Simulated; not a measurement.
# Simulated STM of 1 layer of NaI on W(100), part 3 of 3

Aim: Tersoff-Hamann images and vacuum spectra of 1 layer of NaI on W(100).

Plane-wave DFT, PBE-D3(BJ), built-in PAW (the session's first sound run).

So far, work function, upper face (eV): step 2 (relaxation) 2.53; step 3 (images and spectra) 2.54.

## Step 4: Another functional: hamiltonian.xc = "lda"

This step: plane-wave DFT, LDA, built-in PAW; Tersoff-Hamann images, but for the change named below.

The geometry is kept and the functional is LDA; other changes against the main runs: but for the change named below files and no dispersion term, which doesn't act on the electrons.

Input file input.yaml:

```yaml
crystal:
  lattice:
    - [4.57498087, 0.0, 0.0]
    - [0.0, 4.57498087, 0.0]
    - [0.0, 0.0, 24.34]
  atoms:
    - { symbol: W, position: [0.0, 0.5, 0.3492193919] }
    - { symbol: W, position: [0.5, 0.0, 0.3492193919] }
    - { symbol: W, position: [0.0, 0.0, 0.4141331142] }
    - { symbol: W, position: [0.5, 0.5, 0.4141331142] }
    - { symbol: W, position: [0.0, 0.5, 0.4809437396] }
    - { symbol: W, position: [0.5, 0.0, 0.4809437396] }
    - { symbol: W, position: [0.0, 0.0, 0.5341145745] }
    - { symbol: W, position: [0.5, 0.5, 0.5388070956] }
    - { symbol: I, position: [0.5, 0.5, 0.6605095006] }
    - { symbol: Na, position: [0.0, 0.0, 0.6613081749] }
kpoints:
  mp_grid: { grid: [14, 14, 1] }
hamiltonian:
  xc: lda
scf:
  occupations: { method: fermi_dirac, width: 0.05 }
  convergence: { dr2_threshold: 1.0e-09 }
  n_extra_bands: 22
efield:
  axis: 3
  dipole_correction: true
  ramp_position: 0.97
  ramp_width: 0.06
output:
  band_densities: [{ e_range: [-0.4, 0] }, { e_range: [0, 0.4] }]
  write_potential: true
  write_density: true
  volumetric_format: npy
```

On the command line:

```
$ dft run input.yaml --threads 4 --pin off --max-ram 6144MiB --backend cpu --events-out ev --progress --plain --runs-dir out
```

Numbers of over 12 decimals in the logs are rounded to 6 here.

The log of the run:

```text
[...]
Crystal: 10 atoms, lattice volume = 509.447 Å³
Basis set: ecut = 420 eV, 9961 PW (Γ)
Bands: 91, of which v1, the nominal top of the filled ones, is band 69 counted from 1 (68 counted from 0)
Symmetry: 8 space group operations
[...]
k-points: 36 of 196
[...]
SCF iter   1: F=—  HF=-89851.692566 eV  |F-HF|=—  |Δ(HF+E_count)|=         —  Δρ=9.63e-3  dr2=5.48e0  ethr=1.77e-3  p=0.230 e·Å  D=8.15e-2 V/Å  ΔV_dip=-1.98 eV  dr2_dipole=1.15e0  V_vac-E_F(+/−)=2.91/4.90 eV  ⟨swp⟩=8.2  Hψ=14118  notcnv=0  defer=97
[...]
SCF iter  11: F=-89851.387489 eV  HF=-89851.387489 eV  |F-HF|=1.46e-11  |Δ(HF+E_count)|=   2.76e-9  Δρ=3.16e-7  dr2=9.86e-10  ethr=1.00e-12  p=0.181 e·Å  D=6.43e-2 V/Å  ΔV_dip=-1.57 eV  dr2_dipole=1.46e-12  V_vac-E_F(+/−)=2.85/4.42 eV  ⟨swp⟩=14.7  Hψ=13027  notcnv=0
SCF 1 converged in 11 iterations: F = -89851.387489 eV  dr2 = 9.86e-10
[...]
SCF converged after 11 iterations
Free energy (F): -89851.387489 eV
[...]
Internal energy: -89851.290456 eV  (E = F + TS)
E sigma→0 (E₀):  -89851.338973 eV
Entropy (-TS):   -0.097033 eV (-9.703 meV/atom)
Fermi energy:    4.006436 eV
Dipole field:    D = 0.064330 V/Å  (p = 0.181113 e·Å, saw-weighted, corrected)
Work function:   Φ+ = 2.8525 eV   Φ− = 4.4183 eV
[...]
--- Band table (eV; the first three rows and the last of 36) ---
  k-point 0: bands = [... 65 lower, 3.6512, 3.8016, 3.8016, 3.8325, 4.6676, 4.9690, 4.9690, 5.4022, ... 18 higher]
  k-point 1: bands = [... 65 lower, 3.6543, 3.7881, 3.8185, 3.9451, 4.5169, 5.0005, 5.1888, 5.2351, ... 18 higher]
  k-point 2: bands = [... 65 lower, 3.7119, 3.8252, 3.9113, 4.1284, 4.4712, 4.7611, 5.0291, 5.1467, ... 18 higher]
  k-point 35: bands = [... 65 lower, 3.6333, 3.6333, 3.6474, 3.8631, 4.2041, 4.5319, 5.0272, 5.1446, ... 18 higher]
--- Band densities, each state counted as filled ---
  window                                       electrons  max residual (eV)  cut levels
  e_range: [-0.4, 0]                            6.469388             3.8e-6           0
  e_range: [0, 0.4]                             3.275510             6.1e-5           0
```

Wall time 68 s (4 threads of Arm Neoverse V1, shared host); peak memory 2.3 GiB.

Numbers from this step:

```yaml
energy_at_zero_smearing: -89851.3390 eV
work_function_upper_face: 2.852 eV
work_function_lower_face: 4.418 eV
dipole_along_the_normal: 0.1811 e·Å
decay_constant_at_minus_0p4_v: 0.8673 Å⁻¹
decay_constant_at_plus_0p4_v: 0.8525 Å⁻¹
step_between_the_vacuum_levels: -1.566 eV
```

Tip height over the top atom over a1 and a2. Constant current at the density 5.353e-05 e/Å^3, sample bias -0.4 V.

Ten even steps from '_' (3.46 Å) to '@' (3.58 Å):
```
________________________________
____..........................__
____....::::----------::::....__
____..::--====++++++====--::..__
____..::==++**######**++==::..__
____..--==**##%%%%%%##**==--..__
____..--++##%%@@@@@@%%##++--..__
____..--++##%%@@@@@@%%##++--..__
____..--++##%%@@@@@@%%##++--..__
____..--==**##%%%%%%##**==--..__
____..::==++**######**++==::..__
____..::--====++++++====--::..__
____....::::----------::::....__
____..........................__
________________________________
________________________________
```
Columns: a1 from 0 to 0.938; rows upwards: a2 from 0 to 0.938.

Tip height over the top atom over a1 and a2. Constant current at the density 2.784e-05 e/Å^3, sample bias +0.4 V.

Ten even steps from '0' (3.36 Å) to '9' (3.58 Å):
```
9998876666678899
9998776666677899
9888766555667888
8877665444566778
7776654333456677
7666543212345666
6665432000234566
6665431000134566
6665432000234566
7666543212345666
7776654333456677
8877665444566778
9888766555667888
9998776666677899
9998876666678899
9999877666778999
```
Columns: a1 from 0 to 0.938; rows upwards: a2 from 0 to 0.938.

The work function comes to 2.85 eV, +0.31 eV from the first level.

## Step 5: Another functional: hamiltonian.xc = "r2scan"

This step: plane-wave DFT, r2SCAN, built-in PAW; Tersoff-Hamann images, but for the change named below.

The geometry is kept and the functional is r2SCAN; other changes against the main runs: but for the change named below files, cutoff 420 → 500 and no dispersion term, which doesn't act on the electrons.

input.yaml: that of step 4 with these lines changed.

```diff
@@ -19,3 +19,3 @@
 hamiltonian:
-  xc: lda
+  xc: r2scan
 scf:
```

The log of the run:

```text
[...]
Crystal: 10 atoms, lattice volume = 509.447 Å³
Basis set: ecut = 500 eV, 12997 PW (Γ), exchange–correlation on 144×144×720 points (64 copies of the dense FFT grid, shifted against one another)
Bands: 91, of which v1, the nominal top of the filled ones, is band 69 counted from 1 (68 counted from 0)
Symmetry: 8 space group operations
[...]
k-points: 36 of 196
[...]
SCF iter   1: F=—  HF=-92186.242819 eV  |F-HF|=—  |Δ(HF+E_count)|=         —  Δρ=1.02e-2  dr2=5.69e0  dr2_τ=4.02e-1  ethr=1.77e-3  p=0.230 e·Å  D=8.15e-2 V/Å  ΔV_dip=-1.98 eV  dr2_dipole=8.32e-1  V_vac-E_F(+/−)=2.68/4.66 eV  ⟨swp⟩=7.6  Hψ=13634  notcnv=0  defer=140
[...]
SCF iter  12: F=-92185.953247 eV  HF=-92185.953247 eV  |F-HF|=1.09e-9  |Δ(HF+E_count)|=   2.74e-9  Δρ=2.43e-7  dr2=5.83e-10  dr2_τ=2.28e-11  ethr=1.00e-12  p=0.203 e·Å  D=7.20e-2 V/Å  ΔV_dip=-1.75 eV  dr2_dipole=1.46e-10  V_vac-E_F(+/−)=2.33/4.08 eV  ⟨swp⟩=14.6  Hψ=15875  notcnv=0
SCF 1 converged in 12 iterations: F = -92185.953247 eV  dr2 = 5.83e-10
[...]
SCF converged after 12 iterations
Free energy (F): -92185.953247 eV
[...]
Internal energy: -92185.866548 eV  (E = F + TS)
E sigma→0 (E₀):  -92185.909898 eV
Entropy (-TS):   -0.086698 eV (-8.670 meV/atom)
Fermi energy:    4.390897 eV
Dipole field:    D = 0.072008 V/Å  (p = 0.202731 e·Å, saw-weighted, corrected)
Work function:   Φ+ = 2.3271 eV   Φ− = 4.0798 eV
[...]
--- Band table (eV; the first three rows and the last of 36) ---
  k-point 0: bands = [... 65 lower, 4.1163, 4.1163, 4.1483, 4.2749, 5.0322, 5.3485, 5.3485, 5.7724, ... 18 higher]
  k-point 1: bands = [... 65 lower, 4.0585, 4.1896, 4.2606, 4.3077, 4.8907, 5.3884, 5.5568, 5.6381, ... 18 higher]
  k-point 2: bands = [... 65 lower, 4.0612, 4.2359, 4.3344, 4.5013, 4.8776, 5.1312, 5.4276, 5.5738, ... 18 higher]
  k-point 35: bands = [... 65 lower, 3.9331, 3.9346, 3.9346, 4.1505, 4.6317, 4.8295, 5.4255, 5.5554, ... 18 higher]
--- Band densities, each state counted as filled ---
  window                                       electrons  max residual (eV)  cut levels
  e_range: [-0.4, 0]                            5.591837             4.3e-6           0
  e_range: [0, 0.4]                             3.479592             2.5e-5           0
```

Wall time 2.3 min (4 threads); peak memory 3.5 GiB.

Numbers from this step:

* energy at zero smearing: -92185.9099 eV
* work function, upper face: 2.327 eV
* work function, lower face: 4.080 eV
* dipole along the normal: 0.2027 e·Å
* decay constant at -0.4 V: 0.8008 Å⁻¹
* decay constant at +0.4 V: 0.7739 Å⁻¹
* step between the vacuum levels: -1.753 eV

Tip height over the top atom over a1 and a2. Constant current at the density 4.002e-05 e/Å^3, sample bias -0.4 V.

Values in Å, 12 rows by 16 columns, each cell a mean:
```
3.48 3.48 3.48 3.47 3.47 3.47 3.47 3.47 3.47 3.47 3.47 3.47 3.47 3.47 3.48 3.48
3.47 3.47 3.48 3.48 3.48 3.49 3.49 3.49 3.49 3.49 3.49 3.49 3.48 3.48 3.48 3.47
3.47 3.47 3.48 3.49 3.50 3.51 3.52 3.52 3.52 3.52 3.52 3.51 3.50 3.49 3.48 3.47
3.47 3.47 3.48 3.50 3.51 3.53 3.54 3.55 3.55 3.55 3.54 3.53 3.51 3.49 3.48 3.47
3.46 3.47 3.48 3.50 3.52 3.54 3.56 3.57 3.57 3.57 3.56 3.54 3.52 3.50 3.48 3.47
3.46 3.47 3.48 3.51 3.53 3.55 3.57 3.58 3.58 3.58 3.56 3.55 3.53 3.50 3.48 3.47
3.46 3.47 3.48 3.50 3.53 3.55 3.56 3.57 3.58 3.57 3.56 3.54 3.52 3.50 3.48 3.47
3.47 3.47 3.48 3.50 3.52 3.53 3.55 3.56 3.56 3.56 3.55 3.53 3.52 3.50 3.48 3.47
3.47 3.47 3.48 3.49 3.50 3.51 3.52 3.53 3.53 3.53 3.52 3.51 3.50 3.49 3.48 3.47
3.47 3.47 3.48 3.48 3.49 3.49 3.50 3.50 3.50 3.50 3.50 3.49 3.49 3.48 3.48 3.47
3.48 3.48 3.48 3.48 3.47 3.47 3.47 3.47 3.47 3.47 3.47 3.47 3.47 3.48 3.48 3.48
3.48 3.48 3.47 3.47 3.47 3.47 3.46 3.46 3.46 3.46 3.47 3.47 3.47 3.47 3.47 3.48
```
Columns: a1 from 0 to 0.944; rows upwards: a2 from 0 to 0.944.

Tip height over the top atom over a1 and a2. Constant current at the density 3.616e-05 e/Å^3, sample bias +0.4 V.

Values in Å, 12 rows by 16 columns, each cell a mean:
```
3.60 3.59 3.58 3.57 3.55 3.53 3.51 3.50 3.49 3.50 3.51 3.53 3.55 3.57 3.58 3.59
3.58 3.58 3.57 3.55 3.53 3.51 3.50 3.48 3.48 3.48 3.50 3.52 3.54 3.55 3.57 3.58
3.56 3.55 3.54 3.53 3.51 3.49 3.47 3.45 3.45 3.45 3.47 3.49 3.51 3.53 3.54 3.55
3.53 3.53 3.52 3.50 3.48 3.46 3.43 3.42 3.41 3.42 3.44 3.46 3.48 3.50 3.52 3.53
3.51 3.50 3.49 3.48 3.45 3.42 3.39 3.37 3.36 3.37 3.40 3.43 3.46 3.48 3.49 3.50
3.50 3.49 3.48 3.47 3.44 3.41 3.38 3.35 3.34 3.35 3.38 3.41 3.44 3.47 3.49 3.50
3.50 3.50 3.49 3.47 3.45 3.42 3.39 3.36 3.35 3.36 3.39 3.42 3.45 3.48 3.49 3.50
3.52 3.52 3.51 3.49 3.47 3.44 3.42 3.40 3.39 3.40 3.42 3.45 3.47 3.49 3.51 3.52
3.55 3.55 3.54 3.52 3.50 3.48 3.46 3.44 3.44 3.44 3.46 3.48 3.50 3.52 3.54 3.55
3.57 3.57 3.56 3.54 3.52 3.50 3.49 3.47 3.47 3.47 3.49 3.51 3.53 3.55 3.56 3.57
3.59 3.59 3.58 3.56 3.54 3.53 3.51 3.49 3.49 3.50 3.51 3.53 3.55 3.56 3.58 3.59
3.60 3.60 3.59 3.57 3.55 3.53 3.51 3.50 3.50 3.50 3.52 3.53 3.55 3.57 3.59 3.60
```
Columns: a1 from 0 to 0.944; rows upwards: a2 from 0 to 0.944.

The work function comes to 2.33 eV, -0.22 eV from the first level.

## Step 6: The same run with other settings

This step: plane-wave DFT, PBE-D3(BJ), built-in PAW; Tersoff-Hamann images.

A run with a changed input: it repeats the earlier run that gave the images with kpoints.mp_grid.grid from [14, 14, 1] to [4, 4, 1]; its output block differs too.

input.yaml: that of step 5 with these lines changed.

```diff
@@ -17,5 +17,6 @@
 kpoints:
-  mp_grid: { grid: [14, 14, 1] }
+  mp_grid: { grid: [4, 4, 1] }
 hamiltonian:
-  xc: r2scan
+  xc: pbe
+  dispersion: d3bj
 scf:
```

The log of the run:

```text
[...]
Crystal: 10 atoms, lattice volume = 509.447 Å³
Basis set: ecut = 420 eV, 9961 PW (Γ)
Bands: 91, of which v1, the nominal top of the filled ones, is band 69 counted from 1 (68 counted from 0)
Symmetry: 8 space group operations
[...]
k-points: 6 of 16
[...]
SCF iter   1: F=—  HF=-92073.829958 eV  |F-HF|=—  |Δ(HF+E_count)|=         —  Δρ=9.23e-3  dr2=7.54e0  ethr=1.77e-3  p=0.230 e·Å  D=8.15e-2 V/Å  ΔV_dip=-1.98 eV  dr2_dipole=2.02e0  V_vac-E_F(+/−)=2.62/4.60 eV  ⟨swp⟩=7.8  Hψ=2271  notcnv=0  defer=23
[...]
SCF iter  12: F=-92073.574309 eV  HF=-92073.574309 eV  |F-HF|=7.86e-10  |Δ(HF+E_count)|=   9.14e-9  Δρ=2.39e-7  dr2=6.49e-10  ethr=1.00e-12  p=0.191 e·Å  D=6.77e-2 V/Å  ΔV_dip=-1.65 eV  dr2_dipole=1.68e-11  V_vac-E_F(+/−)=2.59/4.24 eV  ⟨swp⟩=13.7  Hψ=2203  notcnv=0
[...]
SCF 1 converged in 12 iterations: F = -92073.574309 eV  dr2 = 6.49e-10
[...]
SCF converged after 12 iterations
Free energy (F): -92073.574309 eV
[...]
Internal energy: -92073.441309 eV  (E = F + TS)
E sigma→0 (E₀):  -92073.507809 eV
Entropy (-TS):   -0.133000 eV (-13.300 meV/atom)
Fermi energy:    4.256153 eV
Dipole field:    D = 0.067734 V/Å  (p = 0.190696 e·Å, saw-weighted, corrected)
Work function:   Φ+ = 2.5913 eV   Φ− = 4.2399 eV
[...]
--- Band table (eV; the first three rows and the last of 6) ---
  k-point 0: bands = [... 65 lower, 3.9730, 4.1061, 4.1061, 4.1720, 4.9882, 5.2708, 5.2708, 5.6885, ... 18 higher]
  k-point 1: bands = [... 65 lower, 4.0295, 4.1295, 4.2711, 4.3094, 4.4972, 4.8620, 4.9927, 5.0942, ... 18 higher]
  k-point 2: bands = [... 65 lower, 3.5622, 3.6267, 4.0317, 4.2505, 4.2894, 4.3816, 4.4640, 4.9941, ... 18 higher]
  k-point 5: bands = [... 65 lower, 3.9093, 3.9093, 3.9388, 4.1687, 4.5238, 4.7993, 5.3005, 5.4611, ... 18 higher]
--- Band densities, each state counted as filled ---
  window                                       electrons  max residual (eV)  cut levels
  e_range: [-0.4, 0]                            7.625000             3.3e-6           0
  e_range: [0, 0.4]                             2.875000             5.1e-5           0
```

Elapsed: 9.7 s, on 4 threads; peak memory 1.2 GiB.

```csv
quantity,this run,earlier run,difference
"work function, upper face (eV)",2.591,2.544,0.047
"work function, lower face (eV)",4.240,4.131,0.11
dipole along the normal (e·Å),0.1907,0.1836,0.0071
decay constant at -0.4 V (Å⁻¹),0.8045,0.7968,0.0077
"corrugation at -0.4 V, setpoint from 3.5 Å (Å)",0.1344,0.1382,-0.0038
decay constant at +0.4 V (Å⁻¹),0.8228,0.7803,0.043
"corrugation at +0.4 V, setpoint from 3.5 Å (Å)",0.1460,0.2005,-0.055
```

What moves beyond 0.01 in its unit (for the dipole 0.5 % and 5e-5 e·Å, for corrugations under 0.1 Å a tenth of their size): work function, lower face (+0.109 eV), dipole along the normal (+0.0071 e·Å), corrugation at +0.4 V, setpoint from 3.5 Å (-0.0545 Å), work function, upper face (+0.0473 eV) and decay constant at +0.4 V (+0.0425 Å⁻¹).

The change shows in the results, which are not taken further.

## Step 7: Varying the input

Another changed input: it repeats the earlier run that gave the images with accuracy to low and scf.n_extra_bands from 22 to 4; its output block differs too.

input.yaml: that of step 6 with these lines changed.

```diff
@@ -17,3 +17,3 @@
 kpoints:
-  mp_grid: { grid: [4, 4, 1] }
+  mp_grid: { grid: [14, 14, 1] }
 hamiltonian:
@@ -24,3 +24,3 @@
   convergence: { dr2_threshold: 1.0e-09 }
-  n_extra_bands: 22
+  n_extra_bands: 4
 efield:
@@ -35 +35,2 @@
   volumetric_format: npy
+accuracy: low
```

The log of the run:

```text
[...]
Crystal: 10 atoms, lattice volume = 509.447 Å³
Basis set: ecut = 420 eV, 9961 PW (Γ)
Bands: 73, of which v1, the nominal top of the filled ones, is band 69 counted from 1 (68 counted from 0)
Symmetry: 8 space group operations
[...]
k-points: 36 of 196
[...]
SCF iter   1: F=—  HF=-92073.833525 eV  |F-HF|=—  |Δ(HF+E_count)|=         —  Δρ=8.63e-3  dr2=5.43e0  ethr=1.77e-3  p=0.230 e·Å  D=8.15e-2 V/Å  ΔV_dip=-1.98 eV  dr2_dipole=1.21e0  V_vac-E_F(+/−)=2.54/4.52 eV  ⟨swp⟩=9.0  Hψ=12279  notcnv=0
[...]
SCF iter  11: F=-92073.594193 eV  HF=-92073.594193 eV  |F-HF|=8.73e-11  |Δ(HF+E_count)|=   5.70e-9  Δρ=2.77e-7  dr2=5.79e-10  ethr=1.00e-12  p=0.184 e·Å  D=6.52e-2 V/Å  ΔV_dip=-1.59 eV  dr2_dipole=6.72e-12  V_vac-E_F(+/−)=2.54/4.13 eV  ⟨swp⟩=3.5  Hψ=9022  notcnv=0
[...]
SCF 1 converged in 11 iterations: F = -92073.594193 eV  dr2 = 5.79e-10
[...]
NSCF: frozen V_eff on 36 k-points
efield: sawtooth ramp at fractional position 0.9700 (kept from the solve that this one continues, or follows in the run), width 0.0600; the density the first Hamiltonian is built on has a dipole p = 0.184 e·Å; the dipole correction subtracts the counter field D = 6.52e-2 V/Å, which shifts the + side's vacuum level by -1.59 eV against the − side's; the planar-averaged density in the ramp window peaks in size at 5.9e-6 e/Å³
[...]
SCF converged after 11 iterations
Free energy (F): -92073.594193 eV
[...]
Internal energy: -92073.498198 eV  (E = F + TS)
E sigma→0 (E₀):  -92073.546196 eV
Entropy (-TS):   -0.095995 eV (-9.599 meV/atom)
Fermi energy:    4.327618 eV
Dipole field:    D = 0.065211 V/Å  (p = 0.183593 e·Å, saw-weighted, corrected)
Work function:   Φ+ = 2.5440 eV   Φ− = 4.1313 eV
[...]
--- Band table (eV; the first three rows and the last of 36) ---
  k-point 0: bands = [... 65 lower, 4.0028, 4.1155, 4.1155, 4.1568, 4.9960, 5.2814, 5.2814, 5.6932]
  k-point 1: bands = [... 65 lower, 3.9898, 4.1264, 4.1392, 4.2603, 4.8421, 5.3142, 5.4884, 5.5510]
  k-point 2: bands = [... 65 lower, 4.0337, 4.1554, 4.2460, 4.4459, 4.7996, 5.0638, 5.3360, 5.4658]
  k-point 35: bands = [... 65 lower, 3.9225, 3.9225, 3.9376, 4.1553, 4.5328, 4.8104, 5.3189, 5.4597]
--- Band densities, each state counted as filled ---
  window                                       electrons  max residual (eV)  cut levels
  e_range: [-0.4, 0]                            6.367347             2.2e-6           0
  e_range: [0, 0.4]                             3.316327             4.2e-6           0
```

It took 1.7 min on 4 threads; peak memory 2 GiB; 6.6 min of CPU time.

```csv
quantity,this run,earlier run,difference
"work function, upper face (eV)",2.544,2.544,7.2e-6
"work function, lower face (eV)",4.131,4.131,-7.9e-6
dipole along the normal (e·Å),0.1836,0.1836,-1.7e-6
decay constant at -0.4 V (Å⁻¹),0.7968,0.7968,7.0e-7
"corrugation at -0.4 V, setpoint from 3.5 Å (Å)",0.1382,0.1382,-2.3e-8
decay constant at +0.4 V (Å⁻¹),0.7802,0.7803,-1.6e-6
"corrugation at +0.4 V, setpoint from 3.5 Å (Å)",0.2005,0.2005,4.0e-6
```

Nothing in the table moves by 0.01 in its unit (for the dipole 0.5 % and 5e-5 e·Å).

The change did no harm here.

## Step 8: Summary of results

```yaml
work_function: 2.54 eV
filled_states_sample_bias_minus_0p05_v_setpoint_the_mean_density_at_3p5_a: corrugation 0.17 Å, highest over Na
filled_states_sample_bias_minus_0p4_v_setpoint_the_mean_density_at_3p5_a: corrugation 0.14 Å, highest over I
filled_states_sample_bias_minus_1p2_v_setpoint_the_mean_density_at_3p5_a: corrugation 0.16 Å, highest over I
empty_states_sample_bias_plus_0p05_v_setpoint_the_mean_density_at_3p5_a: corrugation 0.10 Å, highest over I
empty_states_sample_bias_plus_0p4_v_setpoint_the_mean_density_at_3p5_a: corrugation 0.20 Å, highest over Na
empty_states_sample_bias_plus_1p2_v_setpoint_the_mean_density_at_3p5_a: corrugation 0.45 Å, highest over Na
```

The bright spots lie over Na or, by bias and height, over I in the filled states and over I or, by bias and height, over Na in the empty states, with corrugations from 0.10 to 0.45 Å. Between 3 and 5 Å the density falls as exp(−2κz) with κ from 0.73 to 0.83 Å⁻¹, so the current drops by a factor of 4.3 to 5.3 per ångström. Windows of 0.1 eV or less hold few states of the mesh, so their images are sensitive to sampling. The Tersoff-Hamann model takes an s-wave tip and leaves out forces between tip and sample. The metal is strained in the plane to fit the layer, and one registry was run. Spin-orbit coupling is left out, which matters for the bands of elements this heavy.

[Logs are printed without paths, hosts, clocks, repeated set-up lines and the standing remarks that a program may print on its own settings, such as how far it seeks lower states.]

[Hosts, paths, dates, database ids (printed as entryN), source tags and the programs' standing remarks are cut or masked in the printed files.]
